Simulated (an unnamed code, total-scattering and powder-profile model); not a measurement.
# A powder scan of CdCu2S2

Simulated profile: kinematic lines, pseudo-Voigt shape with a Gaussian part from the instrument and a Lorentzian part 0.9λ/(D cos θ) + 4ε tan θ from the sample; no absorption or asymmetry.

Set-up: Cu Kα1+Kα2 X-rays, λ = 1.5406 Å (Kα1); 10° to 75° in steps of 0.02°; instrument width H² = U tan²θ + V tan θ + W with U = 0.0183, V = -0.00216, W = 0.0112 deg²; strongest peak 10000 counts, Poisson noise, background 2 % of it at low angle. The phase is pure CdCu2S2. A made-up structure: cell and coordinates come from a PBEsol relaxation of a made-up starting structure. Peaks picked from the smoothed scan:

```tsv
2θ (°)	height	FWHM (°)
27.572	5.1	0.277
30.480	100.0	0.281
39.044	50.0	0.301
41.897	6.3	0.301
47.874	40.1	0.333
50.611	22.7	0.341
56.128	3.7	0.329
57.807	11.5	0.372
63.387	8.6	0.412
64.137	6.9	0.316
65.456	6.9	0.376
72.191	5.8	0.436
73.170	1.9	0.367
```

Picked widths are read at half the prominence, so those of peaks with close neighbours or at the end of the range are artefacts. Each line has a Kα2 partner, which isn't picked apart here.

Q: What cell do the peaks give, and how far can it be trusted?

On hexagonal axes (1/d² = 4(h² + hk + k²)/(3a²) + l²/c²) the peaks free of neighbours at other d are 30.480° = 101, 39.044° = 102, 41.897° = 003, 47.874° = 110, 50.611° = 013, 56.128° = 112, 57.807° = 201, 65.456° = 113, 72.191° = 203, 73.170° = 005. Least squares on the picked positions gives a = 3.7982 Å, c = 6.4629 Å, r.m.s. 0.0093° in 2θ. The other picked peaks are weak, overlap or lie at the end of the range, and are left out of the fit. Where Kα1 and Kα2 aren't resolved the maximum lies above the Kα1 position, which biases the cell low.

The simulation used a = 3.7997 Å, c = 6.4670 Å in P-3m1, with crystallites of 40 nm; 15 lines above 0.2 % of the strongest lie in the range and 13 maxima were picked. The fitted edges miss the true ones by up to 0.0041 Å.

In the true structure no condition holds for general hkl: the lattice is primitive. The space group sets no further condition on zones or rows. Absences alone leave P3, P-3, P312, P321, P3m1, P31m, P-31m, P-3m1, P6, P-6, P6/m, P622, P6mm, P-6m2, P-62m and P6/mmm; intensities must choose among them.

Run time: 15 s on 4 threads of Intel Xeon 6975P-C (Granite Rapids), shared host (unnamed code, cell relaxation, PBEsol, spin-polarised, CdCu2S2, 5 atoms, k-mesh 8×8×4, cutoff 420 eV).

[Logs are printed without paths, hosts, clocks, repeated set-up lines and the standing remarks that a program may print on its own settings, such as how far it seeks lower states.]

[A formula made up here can match a known compound.]
